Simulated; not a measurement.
# Bonding–antibonding splitting of the e_g levels at the R point in cubic NaNiCl₃

In an octahedral nickel chloride, the Ni $e_g$ orbitals point at the anions and form σ bonds with their p orbitals. Anyone building a small model of the electrons near the Fermi level must know how far the bonding and antibonding levels split, whether the upper one may be treated as a d level, and how both respond to a change of bond length. These questions are put here to a hypothetical compound, NaNiCl₃ in the ideal cubic perovskite structure without spin polarisation. The first attempt at the antibonding level contains an error, which is found and corrected further on.

## Two levels at R

The starting point is a Slater–Koster model with orthogonal orbitals, keeping only nearest-neighbour p-d and p-p hopping. The $z^2$ orbital couples to the p orbital along $z$ with $V_{pd\sigma}$. Its amplitude on the $x$ and $y$ axes is $-1/2$ of that on $z$, so there the coupling is $-V_{pd\sigma}/2$.

Each axis carries two anions, on opposite sides of Ni. Because p is odd, their Bloch sum has the size $2\sin(ka/2)$. This vanishes at Γ, where d and p decouple. At R every sine is one, and the squared coupling is

$$4V_{pd\sigma}^2\left(1+\tfrac14+\tfrac14\right)=6V_{pd\sigma}^2 .$$

The three bond-directed p states at R are coupled pairwise by $-4t_{pp}$. Their symmetric combination ($a_{1g}$) drops by $8t_{pp}$, and the two combinations whose coefficients sum to zero ($e_g$) rise by $4t_{pp}$. Only the latter meet the d orbitals, which leaves two levels, $\varepsilon_d$ and $\varepsilon_p'=\varepsilon_{p\sigma}+4t_{pp}$, joined by a coupling $\sqrt6\,|V_{pd\sigma}|$.

| quantity | symbol | value | unit | origin |
| --- | --- | --- | --- | --- |
| metal-anion distance | $d$ | 2.31 | Å | from the cell |
| on-site level of the e_g orbitals, from the Fermi level | $\varepsilon_d$ | −1.116 | eV | computed [1] |
| on-site level of the anion p orbital along the bond | $\varepsilon_{p\sigma}$ | −3.776 | eV | computed [1] |
| size of the hopping z² to p_z along z | $∣V_{pd\sigma}∣$ | 1.173 | eV | computed [1] |
| size of the hopping t₂g to p across the bond | $∣V_{pd\pi}∣$ | 0.5484 | eV | computed [1] |
| size of the hopping between bond-directed p orbitals of neighbouring anions | $t_{pp}$ | 0.4884 | eV | computed [1] |
| left out of the model: hopping between bond-directed p orbitals one lattice constant apart along their axis (at R it adds −2 times this) | $t_{pp}'$ | −0.0506 | eV | computed [1] |

[1] Computed: unnamed code, constrained RPA on PBEsol, plane waves, PAW.

The energies are computed values, obtained by projecting the PBEsol bands onto Ni d and Cl p orbitals. They belong to that choice of orbitals and energy window.

## First attempt

The p level at R is

$$\varepsilon_p'=-3.776+4\times0.4884=-1.822\ \text{eV},$$

and half the difference of the levels is

$$\delta=\frac{\varepsilon_d-\varepsilon_p'}{2}=\frac{-1.116+1.822}{2}=0.3530\ \text{eV}.$$

The d level is the upper one, so the coupling pushes it up. In second order the push is the squared coupling divided by the level difference, $6V_{pd\sigma}^2/(2|\delta|)$:

$$E_+=\frac{-1.116-1.822}{2}+0.3530+\frac{3\times1.173^2}{0.3530}=10.58\ \text{eV}.$$

## The alarm and the fault

This puts the level nearly 12 eV above $\varepsilon_d$, while the coupling that is supposed to lift it is only about 2.9 eV. That cannot be. The exact two-level result contains $\sqrt{\delta^2+6V_{pd\sigma}^2}$, which never exceeds $|\delta|+\sqrt6\,|V_{pd\sigma}|$, so the shift is bounded by the coupling itself.

The second-order formula is the first term of an expansion of that root, valid when the coupling is small against the level difference. Here the coupling is about four times the level difference, and the root must be kept whole.

## The levels from the full root

Half the splitting is

$$\rho=\sqrt{\delta^2+6V_{pd\sigma}^2}=\sqrt{0.3530^2+6\times1.173^2}=2.895\ \text{eV}.$$

The two levels follow:

$$E_+=\frac{-1.116-1.822}{2}+2.895=1.426\ \text{eV},$$

$$E_-=\frac{-1.116-1.822}{2}-2.895=-4.364\ \text{eV}.$$

The splitting is

$$E_+-E_-=2\times2.895=5.790\ \text{eV}.$$

The d weight of the antibonding state is

$$w_d=\frac12\left(1+\frac{\delta}{\rho}\right)=\frac12\left(1+\frac{0.3530}{2.895}\right)=0.561 .$$

At Γ the model leaves the $e_g$ level at $\varepsilon_d$, so the σ* band rises from Γ to R by

$$W_{\sigma^*}=1.426+1.116=2.542\ \text{eV}.$$

The σ hopping is about twice the π hopping, which symmetry keeps out of the $e_g$ levels:

$$\left|\frac{V_{pd\sigma}}{V_{pd\pi}}\right|=\frac{1.173}{0.5484}=2.14 .$$

## Covalency and bond length

The antibonding state is an almost even mixture of d and p. Its slight d majority is not secure: moving $\varepsilon_d-\varepsilon_p'$ by 1 eV, a plausible error for a semilocal functional in a nickel halide, changes $w_d$ by about 0.09. The same move changes the splitting by at most about 0.2 eV, because the splitting is almost entirely coupling.

For the hopping, Harrison's muffin-tin-orbital argument gives $V_{pd}\propto d^{-7/2}$. This law is the geometric mean of his $d^{-2}$ law for hopping between p orbitals and his $d^{-5}$ law between d orbitals. Stretching the 2.31 Å bond by 1 % should therefore weaken the hopping by about 3.5 % and reduce the splitting by about 0.2 eV. A single bond length does not test this law.

## Against the full bands

The reference is the set of Kohn–Sham levels of the same non-magnetic PBEsol calculation. Since the parameters were projected from these bands, the comparison tests the truncation to near neighbours, not PBEsol.

| quantity | by hand | reference | unit | hand value less reference |
| --- | --- | --- | --- | --- |
| antibonding e_g level at R, against the Kohn-Sham level solved directly | 1.426 | 1.834 (a) | eV | −0.408 |
| bonding e_g level at R | −4.364 | −4.338 (a) | eV | −0.026 |
| splitting | 5.790 | 6.172 (a) | eV | −0.38 (−6.2 %) |
| antibonding level at R less the e_g level at Γ | 2.542 | 2.898 (a) | eV | −0.356 (−12.3 %) |

(a) Full calculation, as in [1].

The close agreement of the bonding level is a cancellation. The model puts the centre of the two levels about 0.22 eV too low and makes half the splitting about 0.19 eV too small. These errors nearly cancel in $E_-$ and add in $E_+$.

The centre depends only on the two uncoupled levels, whose sum is too low by about 0.43 eV, the two level errors in the table added together. The omitted hopping $t_{pp}'$ along the p axis raises $\varepsilon_p'$ by $2\times0.0506$, about 0.10 eV, and so explains roughly a quarter of this. Direct d-d hopping does not supply the rest. The reference $e_g$ level at Γ, found by subtracting the last reference value in the table from the first, lies only about 0.05 eV above $\varepsilon_d$, and a nearest-neighbour d-d term changes sign at R, where it would lower the level. The full calculation shows that most of the remainder is hopping between bond-directed p orbitals on parallel bonds a face diagonal apart, which raises $\varepsilon_p'$ by roughly 0.3 eV. The p level thus comes closer to the d level, and the antibonding state is even more evenly mixed than the model says.

The splitting needs another cause. With the coupling unchanged, $|\delta|$ would have to be about 1.1 eV, whereas the omitted d-d and p-p terms bring the two levels closer together. The coupling must therefore be about 7 % larger, and with orthogonal orbitals only p-d hopping to more distant anions can add to it.

## Use and tolerable error

The result serves best in choosing the orbitals of a many-body model. With p and d so evenly mixed, the Cl p orbitals should be kept explicitly, or the effective orbitals must be understood to extend far onto the anions. That decision survives errors of several tenths of an eV in the levels.

In a study of strain, the 6.2 % error in the splitting is as large as the effect of a bond change of nearly 2 %. The model can indicate the trend, but absolute levels should come from the full bands.

The splitting should not be used to place an optical line. Both states at R are even under inversion about Ni, so the direct transition between them is dipole-forbidden. Real octahedral Ni²⁺ chlorides also carry local moments, and the exchange splitting and correlation that accompany them are absent here. Tilting of the octahedra, likely with a cation as small as Na, would bend the Ni–Cl–Ni bonds and invalidate the simple sum at R.

Measured cost of this study's runs, whether or not they are used above (PBEsol, NaNiCl3, 5 atoms, cutoff 420 eV), all on 4 threads of Intel Xeon 6975P-C (Granite Rapids), shared host:

| run | k-mesh | screening k-mesh | wall time |
| --- | --- | --- | --- |
| cell relaxation | 4×4×4 | – | 4.5 s |
| SCF and constrained RPA | 6×6×6 | 4×4×4 | 2.5 min |
